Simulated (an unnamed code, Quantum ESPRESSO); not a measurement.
# Mode couplings of IrAu in the L10 ordering in a second program, part 2 of 6

Each step names its level of theory.

So far. Step 2 (Tight relaxation): The largest force is now zero by symmetry and the largest stress component 0.0025 GPa. Step 3 (Second program, ground state): With these potentials, mesh and smearing the cell is at -0.40 GPa. The relaxed cell has a = 2.851, c = 3.951 Å (conventional setting).

The structure was built from a prototype and need not be the compound's stable phase.

## 4. Phonons and couplings with ph.x: Methfessel–Paxton smearing of 0.2 eV

Level of this step: DFT PBE, scalar-relativistic, plane waves, GBRV ultrasoft pseudopotentials (Quantum ESPRESSO).

ph.x gives each mode's frequency and linewidth; λ of a mode follows from Gaussian double-delta sums over the k mesh, here at four widths.

File ph.in:

```
phonons and couplings
 &inputph
    prefix='x',
    outdir='./tmp',
    tr2_ph=1.0d-15,
    fildyn='x.dyn',
    fildvscf='dvscf',
    ldisp=.true.,
    nq1=2,
    nq2=2,
    nq3=2,
    electron_phonon='simple',
    el_ph_ngauss=0,
    el_ph_sigma=0.00734986,
    el_ph_nsigma=4,
    alpha_mix(1)=0.5,
    amass(1)=196.9666,
    amass(2)=192.217,
 /
```

Launch:

```bash
OMP_NUM_THREADS=1 mpirun -n 4 ph.x -nk 4 -in ph.in > ph.x.log
```

The log of the run:

```text
[banner, memory and clock lines left out]
Program PHONON v.7.5

     ./tmp/x.save/

     IMPORTANT: XC functional enforced from input :
     Exchange-correlation= PBE
                           (   1   4   3   4   0   0   0)
     Any further DFT definition will be discarded
     Please, verify this is what you really want

     G-vector sticks info

     negative rho (up, down):  3.248E-01 0.000E+00
     Reading collected, re-writing distributed wavefunctions in ./tmp/

     Dynamical matrices for ( 2, 2, 2)  uniform grid of q-points
     (   6 q-points):
       N         xq(1)         xq(2)         xq(3)
       1   0.000000000   0.000000000   0.000000000
       2   0.000000000   0.000000000  -0.360883278
       3   0.000000000  -0.500000000   0.000000000
       4   0.000000000  -0.500000000  -0.360883278
       5  -0.500000000  -0.500000000   0.000000000
       6  -0.500000000  -0.500000000  -0.360883278

     Number and degeneracy of irreps per q-point
       N         xq(1)         xq(2)         xq(3)   N irreps
       1   0.000000000   0.000000000   0.000000000       4
        1   1   2   2
       2   0.000000000   0.000000000  -0.360883278       4
        1   2   1   2
       3   0.000000000  -0.500000000   0.000000000       6
     No degeneracy
       4   0.000000000  -0.500000000  -0.360883278       6
     No degeneracy
       5  -0.500000000  -0.500000000   0.000000000       4
        1   1   2   2
       6  -0.500000000  -0.500000000  -0.360883278       4
        1   2   1   2

     Saving dvscf to file. Distribute only q points, not irreducible representations.

     Calculation of q =    0.0000000   0.0000000   0.0000000

     phonons and couplings

     bravais-lattice index     =            6
     lattice parameter (alat)  =       5.3884  a.u.
     unit-cell volume          =     216.7574 (a.u.)^3
     number of atoms/cell      =            2
     number of atomic types    =            2
     kinetic-energy cut-off    =      45.0000  Ry
     charge density cut-off    =     360.0000  Ry
     convergence threshold     =      1.0E-15
     beta                      =       0.5000
     number of iterations used =            4
     Exchange-correlation= PBE
                           (   1   4   3   4   0   0   0)

     celldm(1)=    5.38836  celldm(2)=    0.00000  celldm(3)=    1.38549
     celldm(4)=    0.00000  celldm(5)=    0.00000  celldm(6)=    0.00000

     crystal axes: (cart. coord. in units of alat)
               a(1) = (  1.0000  0.0000  0.0000 )
               a(2) = (  0.0000  1.0000  0.0000 )
               a(3) = (  0.0000  0.0000  1.3855 )

     reciprocal axes: (cart. coord. in units 2 pi/alat)
               b(1) = (  1.0000  0.0000  0.0000 )
               b(2) = (  0.0000  1.0000  0.0000 )
               b(3) = (  0.0000  0.0000  0.7218 )

     Atoms inside the unit cell:

     Cartesian axes

     site n.  atom      mass           positions (alat units)
        1  Au    196.9666   tau(    1) = (    0.00000    0.00000    0.00000  )
        2  Ir    192.2170   tau(    2) = (    0.50000    0.50000    0.69274  )

     Computing dynamical matrix for
                    q = (   0.0000000   0.0000000   0.0000000 )

     17 Sym.Ops. (with q -> -q+G )

     G cutoff =  264.7625  (  24985 G-vectors)     FFT grid: ( 36, 36, 45)
     G cutoff =  132.3813  (   8867 G-vectors)  smooth grid: ( 24, 24, 32)

     number of k points=    60  Methfessel-Paxton smearing, width (Ry)=  0.0147

     PseudoPot. # 1 for Au read from file:
     ./pseudo/Au.upf
     Pseudo is Ultrasoft + core correction, Zval = 11.0
     Using radial grid of  985 points,  7 beta functions with:
                l(1) =   0
                l(2) =   0
                l(3) =   1
                l(4) =   1
                l(5) =   2
                l(6) =   2
                l(7) =   3
     Q(r) pseudized with  6 coefficients,  rinner =    1.900   1.900   1.900
                                                       1.900   1.900   1.900
                                                       1.900

     PseudoPot. # 2 for Ir read from file:
     ./pseudo/Ir.upf
     Pseudo is Ultrasoft + core correction, Zval = 15.0
     Using radial grid of  983 points,  7 beta functions with:
                l(1) =   0
                l(2) =   0
                l(3) =   1
                l(4) =   1
                l(5) =   1
                l(6) =   2
                l(7) =   2
     Q(r) pseudized with  8 coefficients,  rinner =    1.400   1.400   1.400
                                                       1.400   1.400

     Mode symmetry, D_4h(4/mmm) point group:

     Atomic displacements:
     There are    4 irreducible representations

     Representation     1      1 modes -  To be done

     Representation     2      1 modes -  To be done

     Representation     3      2 modes -  To be done

     Representation     4      2 modes -  To be done

     Alpha used in Ewald sum =   2.8000

     negative rho (up, down):  3.248E-01 0.000E+00

     Representation #   1 mode #   1

     Self-consistent Calculation

     Pert. #  1: Fermi energy shift (Ry) =     0.0000E+00     0.0000E+00

      thresh= 1.000E-02 alpha_mix =  0.500 |ddv_scf|^2 =  5.958E-05

     Pert. #  1: Fermi energy shift (Ry) =     0.0000E+00     0.0000E+00

      thresh= 7.718E-04 alpha_mix =  0.500 |ddv_scf|^2 =  1.515E-05

     Pert. #  1: Fermi energy shift (Ry) =     0.0000E+00     0.0000E+00

      thresh= 3.893E-04 alpha_mix =  0.500 |ddv_scf|^2 =  2.584E-08

     Pert. #  1: Fermi energy shift (Ry) =     0.0000E+00     0.0000E+00

      thresh= 1.607E-05 alpha_mix =  0.500 |ddv_scf|^2 =  6.208E-10

     Pert. #  1: Fermi energy shift (Ry) =     0.0000E+00     0.0000E+00

      thresh= 2.492E-06 alpha_mix =  0.500 |ddv_scf|^2 =  4.701E-11

     Pert. #  1: Fermi energy shift (Ry) =     0.0000E+00     0.0000E+00

      thresh= 6.856E-07 alpha_mix =  0.500 |ddv_scf|^2 =  1.027E-12

     Pert. #  1: Fermi energy shift (Ry) =     0.0000E+00     0.0000E+00

      thresh= 1.013E-07 alpha_mix =  0.500 |ddv_scf|^2 =  1.005E-13

     Pert. #  1: Fermi energy shift (Ry) =     0.0000E+00     0.0000E+00

      thresh= 3.170E-08 alpha_mix =  0.500 |ddv_scf|^2 =  9.233E-16

     End of self-consistent calculation

     Convergence has been achieved

     Representation #   2 mode #   2

     Self-consistent Calculation

     Pert. #  1: Fermi energy shift (Ry) =     0.0000E+00     0.0000E+00

      thresh= 1.000E-02 alpha_mix =  0.500 |ddv_scf|^2 =  1.354E-04

     Pert. #  1: Fermi energy shift (Ry) =     0.0000E+00     0.0000E+00

      thresh= 1.164E-03 alpha_mix =  0.500 |ddv_scf|^2 =  3.151E-05

[...]
Using radial grid of  983 points,  7 beta functions with:
[...]
Q(r) pseudized with  8 coefficients,  rinner =    1.400   1.400   1.400
                                                       1.400   1.400

     atomic species   valence    mass     pseudopotential
     Au               11.00   196.96660     Au( 1.00)
     Ir               15.00   192.21700     Ir( 1.00)

     16 Sym. Ops., with inversion, found

   Cartesian axes

     site n.     atom                  positions (alat units)
         1        Au     tau(   1) = (   0.0000000   0.0000000   0.0000000  )
         2        Ir     tau(   2) = (   0.5000000   0.5000000   0.6927448  )

     number of k points=   120  Methfessel-Paxton smearing, width (Ry)=  0.0147

     Number of k-points >= 100: set verbosity='high' to print them.

     Dense  grid:    24985 G-vectors     FFT dimensions: (  36,  36,  45)

     Smooth grid:     8867 G-vectors     FFT dimensions: (  24,  24,  32)

     The potential is recalculated from file :
     ./tmp/_ph0/x.q_6/x.save/charge-density

     negative rho (up, down):  3.248E-01 0.000E+00
     Starting wfcs are   21 atomic +    2 random wfcs

     Band Structure Calculation
     Davidson diagonalization with overlap

     ethr =  3.85E-11,  avg # of iterations = 25.6

     End of band structure calculation

     Number of k-points >= 100: set verbosity='high' to print the bands.

     the Fermi energy is    18.8264 ev

     Writing config to output data dir ./tmp/_ph0/x.q_6/x.save/ :
     XML data file

     phonons and couplings

     bravais-lattice index     =            6
     lattice parameter (alat)  =       5.3884  a.u.
     unit-cell volume          =     216.7574 (a.u.)^3
     number of atoms/cell      =            2
     number of atomic types    =            2
     kinetic-energy cut-off    =      45.0000  Ry
     charge density cut-off    =     360.0000  Ry
     convergence threshold     =      1.0E-15
     beta                      =       0.5000
     number of iterations used =            4
     Exchange-correlation= PBE
                           (   1   4   3   4   0   0   0)

     celldm(1)=    5.38836  celldm(2)=    0.00000  celldm(3)=    1.38549
     celldm(4)=    0.00000  celldm(5)=    0.00000  celldm(6)=    0.00000

     crystal axes: (cart. coord. in units of alat)
               a(1) = (  1.0000  0.0000  0.0000 )
               a(2) = (  0.0000  1.0000  0.0000 )
               a(3) = (  0.0000  0.0000  1.3855 )

     reciprocal axes: (cart. coord. in units 2 pi/alat)
               b(1) = (  1.0000  0.0000  0.0000 )
               b(2) = (  0.0000  1.0000  0.0000 )
               b(3) = (  0.0000  0.0000  0.7218 )

     Atoms inside the unit cell:

     Cartesian axes

     site n.  atom      mass           positions (alat units)
        1  Au    196.9666   tau(    1) = (    0.00000    0.00000    0.00000  )
        2  Ir    192.2170   tau(    2) = (    0.50000    0.50000    0.69274  )

     Computing dynamical matrix for
                    q = (  -0.5000000  -0.5000000  -0.3608833 )

     17 Sym.Ops. (with q -> -q+G )

     G cutoff =  264.7625  (  24985 G-vectors)     FFT grid: ( 36, 36, 45)
     G cutoff =  132.3813  (   8867 G-vectors)  smooth grid: ( 24, 24, 32)

     number of k points=   120  Methfessel-Paxton smearing, width (Ry)=  0.0147

     PseudoPot. # 1 for Au read from file:
     ./pseudo/Au.upf
     Pseudo is Ultrasoft + core correction, Zval = 11.0
     Using radial grid of  985 points,  7 beta functions with:
[...]
l(7) =   3
     Q(r) pseudized with  6 coefficients,  rinner =    1.900   1.900   1.900
                                                       1.900   1.900   1.900
                                                       1.900

     PseudoPot. # 2 for Ir read from file:
     ./pseudo/Ir.upf
     Pseudo is Ultrasoft + core correction, Zval = 15.0
     Using radial grid of  983 points,  7 beta functions with:
                l(1) =   0
                l(2) =   0
                l(3) =   1
                l(4) =   1
                l(5) =   1
                l(6) =   2
                l(7) =   2
     Q(r) pseudized with  8 coefficients,  rinner =    1.400   1.400   1.400
                                                       1.400   1.400

     Mode symmetry, D_4h(4/mmm) point group:

     Atomic displacements:
     There are    4 irreducible representations

     Representation     1      1 modes -  To be done

     Representation     2      2 modes -  To be done

     Representation     3      1 modes -  To be done

     Representation     4      2 modes -  To be done

     Alpha used in Ewald sum =   2.8000

     negative rho (up, down):  3.248E-01 0.000E+00

     Representation #   1 mode #   1

     Self-consistent Calculation

[...]
End of self-consistent calculation

     Convergence has been achieved

     Representation #   2 modes #   2   3

     Self-consistent Calculation

[...]
End of self-consistent calculation

     Convergence has been achieved

     Representation #   3 mode #   4

     Self-consistent Calculation

[...]
End of self-consistent calculation

     Convergence has been achieved

     Representation #   4 modes #   5   6

     Self-consistent Calculation

      thresh= 1.000E-02 alpha_mix =  0.500 |ddv_scf|^2 =  1.175E-05

      thresh= 3.428E-04 alpha_mix =  0.500 |ddv_scf|^2 =  1.444E-06

      thresh= 1.201E-04 alpha_mix =  0.500 |ddv_scf|^2 =  6.405E-09

      thresh= 8.003E-06 alpha_mix =  0.500 |ddv_scf|^2 =  8.858E-11

      thresh= 9.412E-07 alpha_mix =  0.500 |ddv_scf|^2 =  1.288E-11

      thresh= 3.589E-07 alpha_mix =  0.500 |ddv_scf|^2 =  1.002E-13

      thresh= 3.166E-08 alpha_mix =  0.500 |ddv_scf|^2 =  1.690E-14

      thresh= 1.300E-08 alpha_mix =  0.500 |ddv_scf|^2 =  1.074E-16

     End of self-consistent calculation

     Convergence has been achieved

     Number of q in the star =    1
     List of q in the star:
          1  -0.500000000  -0.500000000  -0.360883278

     Diagonalizing the dynamical matrix

     q = (   -0.500000000  -0.500000000  -0.360883278 )

 **************************************************************************
     freq (    1) =      -1.333771 [THz] =     -44.489804 [cm-1]
     freq (    2) =       2.320486 [THz] =      77.403071 [cm-1]
     freq (    3) =       2.320486 [THz] =      77.403071 [cm-1]
     freq (    4) =       3.347757 [THz] =     111.669141 [cm-1]
     freq (    5) =       4.356270 [THz] =     145.309519 [cm-1]
     freq (    6) =       4.356270 [THz] =     145.309519 [cm-1]
 **************************************************************************

     Mode symmetry, D_4h(4/mmm) point group:

     freq (   1-   1) =        -44.5  [cm-1]   --> B_2g X_3  M_3
     freq (   2-   3) =         77.4  [cm-1]   --> E_g  X_5  M_5
     freq (   4-   4) =        111.7  [cm-1]   --> A_2u X_4' M_4'
     freq (   5-   6) =        145.3  [cm-1]   --> E_u  X_5' M_5'

     Gaussian Broadening:   0.007 Ry, ngauss=   0
     DOS = 23.505212 states/spin/Ry/Unit Cell at Ef= 18.824946 eV
     double delta at Ef =**********
[...]
Gaussian Broadening:   0.015 Ry, ngauss=   0
     DOS = 23.181246 states/spin/Ry/Unit Cell at Ef= 18.830063 eV
     double delta at Ef =**********
[...]
Gaussian Broadening:   0.022 Ry, ngauss=   0
     DOS = 21.964830 states/spin/Ry/Unit Cell at Ef= 18.833916 eV
     double delta at Ef =928.635197
[...]
lambda(    5)=  0.0450   gamma=   17.92 GHz
     lambda(    6)=  0.0450   gamma=   17.92 GHz

     Gaussian Broadening:   0.029 Ry, ngauss=   0
     DOS = 20.274704 states/spin/Ry/Unit Cell at Ef= 18.839366 eV
     double delta at Ef =793.522317
     lambda(    1)= -2.0919   gamma=   72.05 GHz
     lambda(    2)=  0.3453   gamma=   35.99 GHz
     lambda(    3)=  0.3453   gamma=   35.99 GHz
     lambda(    4)=  0.0596   gamma=   12.94 GHz
     lambda(    5)=  0.0407   gamma=   14.96 GHz
     lambda(    6)=  0.0407   gamma=   14.96 GHz
```

Numbers from this step:

- highest frequency, solved or plainly interpolated: 184.0 cm⁻¹

As ph.x prints them, no sum rule imposed; at the zone centre the sum is no linewidth. Double-delta sums:

| q1 | q2 | q3 | star | mode | omega (meV) | lambda_q, sigma 0.1 eV | lambda_q, sigma 0.2 eV | lambda_q, sigma 0.3 eV | lambda_q, sigma 0.4 eV | half width at sigma 0.2 (meV) |
| --- | --- | --- | --- | --- | --- | --- | --- | --- | --- | --- |
| 0 | 0 | 0 | 1 | 1 | -0.3936 | 0 | 0 | 0 | 0 | 8.27e-5 |
| 0 | 0 | 0 | 1 | 2 | 0.3334 | 0 | 0 | 0 | 0 | 8.27e-5 |
| 0 | 0 | 0 | 1 | 3 | 0.3334 | 0 | 0 | 0 | 0 | 8.27e-5 |
| 0 | 0 | 0 | 1 | 4 | 14.81 | 0.0608 | 0.072 | 0.0514 | 0.0439 | 0.08449 |
| 0 | 0 | 0 | 1 | 5 | 14.81 | 0.0608 | 0.072 | 0.0514 | 0.0439 | 0.08449 |
| 0 | 0 | 0 | 1 | 6 | 22.34 | 0.0289 | 0.0167 | 0.0107 | 0.0086 | 0.04467 |
| 0 | 0 | -0.5 | 1 | 1 | 8.811 | 0.0721 | 0.0601 | 0.0709 | 0.0784 | 0.02498 |
| 0 | 0 | -0.5 | 1 | 2 | 8.811 | 0.0721 | 0.0601 | 0.0709 | 0.0784 | 0.02498 |
| 0 | 0 | -0.5 | 1 | 3 | 10.01 | 0.1897 | 0.0852 | 0.0635 | 0.0551 | 0.04574 |
| 0 | 0 | -0.5 | 1 | 4 | 10.01 | 0.1897 | 0.0852 | 0.0635 | 0.0551 | 0.04574 |
| 0 | 0 | -0.5 | 1 | 5 | 14.39 | 0.1325 | 0.0798 | 0.069 | 0.0619 | 0.0885 |
| 0 | 0 | -0.5 | 1 | 6 | 16.92 | 0.0166 | 0.0189 | 0.0167 | 0.0155 | 0.02895 |
| 0 | -0.5 | 0 | 2 | 1 | 7.762 | 0.5097 | 0.3897 | 0.3583 | 0.3352 | 0.1257 |
| 0 | -0.5 | 0 | 2 | 2 | 9.477 | 0.1941 | 0.1272 | 0.1044 | 0.0926 | 0.06113 |
| 0 | -0.5 | 0 | 2 | 3 | 11 | 0.449 | 0.3132 | 0.258 | 0.2211 | 0.2027 |
| 0 | -0.5 | 0 | 2 | 4 | 13.5 | 0.3682 | 0.1979 | 0.1548 | 0.1318 | 0.193 |
| 0 | -0.5 | 0 | 2 | 5 | 13.97 | 0.0153 | 0.0179 | 0.0257 | 0.0279 | 0.01869 |
| 0 | -0.5 | 0 | 2 | 6 | 19.99 | 0.0868 | 0.0427 | 0.0289 | 0.024 | 0.09127 |
| 0 | -0.5 | -0.5 | 2 | 1 | -1.29 | 0 | 0 | 0 | 0 | 0.05323 |
| 0 | -0.5 | -0.5 | 2 | 2 | 8.982 | 0.5302 | 0.2496 | 0.194 | 0.1689 | 0.1078 |
| 0 | -0.5 | -0.5 | 2 | 3 | 9.873 | 0.0496 | 0.0408 | 0.0398 | 0.0397 | 0.0213 |
| 0 | -0.5 | -0.5 | 2 | 4 | 9.996 | 0.0677 | 0.1409 | 0.1763 | 0.1734 | 0.07535 |
| 0 | -0.5 | -0.5 | 2 | 5 | 21.1 | 0.0082 | 0.0127 | 0.014 | 0.0138 | 0.03019 |
| 0 | -0.5 | -0.5 | 2 | 6 | 22.81 | 0.0118 | 0.0115 | 0.0137 | 0.0139 | 0.03218 |
| -0.5 | -0.5 | 0 | 1 | 1 | 4.628 | 4.861 | 2.272 | 1.801 | 1.617 | 0.2605 |
| -0.5 | -0.5 | 0 | 1 | 2 | 4.628 | 4.861 | 2.272 | 1.801 | 1.617 | 0.2605 |
| -0.5 | -0.5 | 0 | 1 | 3 | 13.35 | 0.1821 | 0.2151 | 0.1917 | 0.174 | 0.2053 |
| -0.5 | -0.5 | 0 | 1 | 4 | 13.99 | 0.0463 | 0.029 | 0.0244 | 0.0211 | 0.03036 |
| -0.5 | -0.5 | 0 | 1 | 5 | 21.09 | 0.0332 | 0.0218 | 0.021 | 0.0216 | 0.05182 |
| -0.5 | -0.5 | 0 | 1 | 6 | 21.09 | 0.0332 | 0.0218 | 0.021 | 0.0216 | 0.05182 |
| -0.5 | -0.5 | -0.5 | 1 | 1 | -5.516 | -9.736 | -4.017 | -2.658 | -2.092 | 0.6543 |
| -0.5 | -0.5 | -0.5 | 1 | 2 | 9.597 | 0.3379 | 0.2536 | 0.3139 | 0.3453 | 0.125 |
| -0.5 | -0.5 | -0.5 | 1 | 3 | 9.597 | 0.3379 | 0.2536 | 0.3139 | 0.3453 | 0.125 |
| -0.5 | -0.5 | -0.5 | 1 | 4 | 13.85 | 0.0187 | 0.0448 | 0.0588 | 0.0596 | 0.04595 |
| -0.5 | -0.5 | -0.5 | 1 | 5 | 18.02 | 0.0505 | 0.0482 | 0.045 | 0.0407 | 0.08379 |
| -0.5 | -0.5 | -0.5 | 1 | 6 | 18.02 | 0.0505 | 0.0482 | 0.045 | 0.0407 | 0.08379 |

(Continued in part 3 of 6.)

[Logs are printed without paths, hosts, clocks, repeated set-up lines and the standing remarks that a program may print on its own settings, such as how far it seeks lower states.]

[Hosts, paths, dates, database ids (printed as entryN), source tags and the programs' standing remarks are cut or masked in the printed files.]
